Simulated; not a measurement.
# Adsorbates on W(110): work function and surface dipole (PBE, PAW set soft_1)

How does each adsorbate change the work function of W(110), and what dipole does that imply?

All values are computed: unnamed code, PBE, plane waves, PAW set soft_1, scalar-relativistic unless marked; slabs or sheets with vacuum, the vacuum level from the planar mean of the electrostatic potential. One adsorbate a cell on the upper face, with a dipole correction; the clean face is a 1×1 run at the same level, relaxed.

```
adsorbate  cell  area (Å²)  work function (eV)  change (eV)  dipole (D)
      CH3   2x2       28.4                3.68        -1.17       +0.88
       Pb   2x2       28.4                4.30        -0.55       +0.41
       Br   2x2       28.4                5.04        +0.19       -0.14
```

The changes run from -1.17 eV (CH3) to +0.19 eV (Br).

**Worked step.** The Helmholtz relation is ΔΦ = −μ/(ε₀A), with μ the dipole of one cell along the outward normal; in working units μ (D) = −ΔΦ (eV) × A (Å²) / 37.7. For CH3: −(-1.17) × 28.4 / 37.7 = +0.88 D. This is the whole change of the surface dipole, the metal's response included, and neighbouring dipoles weaken each other at these coverages.

Slabs of four or five layers; the site is the one reached from one start.

In 1 of the 9 runs the program warns that some density reaches the dipole ramp in the vacuum, so their vacuum levels can be a little off.

Measured cost of this study's runs, whether or not they are used above (PBE, cutoff 420 eV), all on 1 × NVIDIA GB200 with 8 threads of Arm Neoverse V2, shared host:

| run | formula | atoms | k-mesh | runs | wall time |
| --- | --- | --- | --- | --- | --- |
| relaxation of atoms and DOS | W | 4 | 18×18×1 | 3 | 4.3 to 5.1 s each |
| relaxation of atoms | H3W16C | 20 | 6×8×1 | 1 | 21 s |
| SCF, states at listed k-points and DOS | H3W16C | 20 | 8×8×1 | 1 | 7.2 s |
| relaxation of atoms | PbW16 | 17 | 8×8×1 | 1 | 17 s |
| SCF, states at listed k-points and DOS | PbW16 | 17 | 8×8×1 | 1 | 6.4 s |
| relaxation of atoms | W16Br | 17 | 8×8×1 | 1 | 8 s |
| SCF, states at listed k-points and DOS | W16Br | 17 | 8×8×1 | 1 | 5.6 s |

[Logs are printed without paths, hosts, clocks, repeated set-up lines and the standing remarks that a program may print on its own settings, such as how far it seeks lower states.]
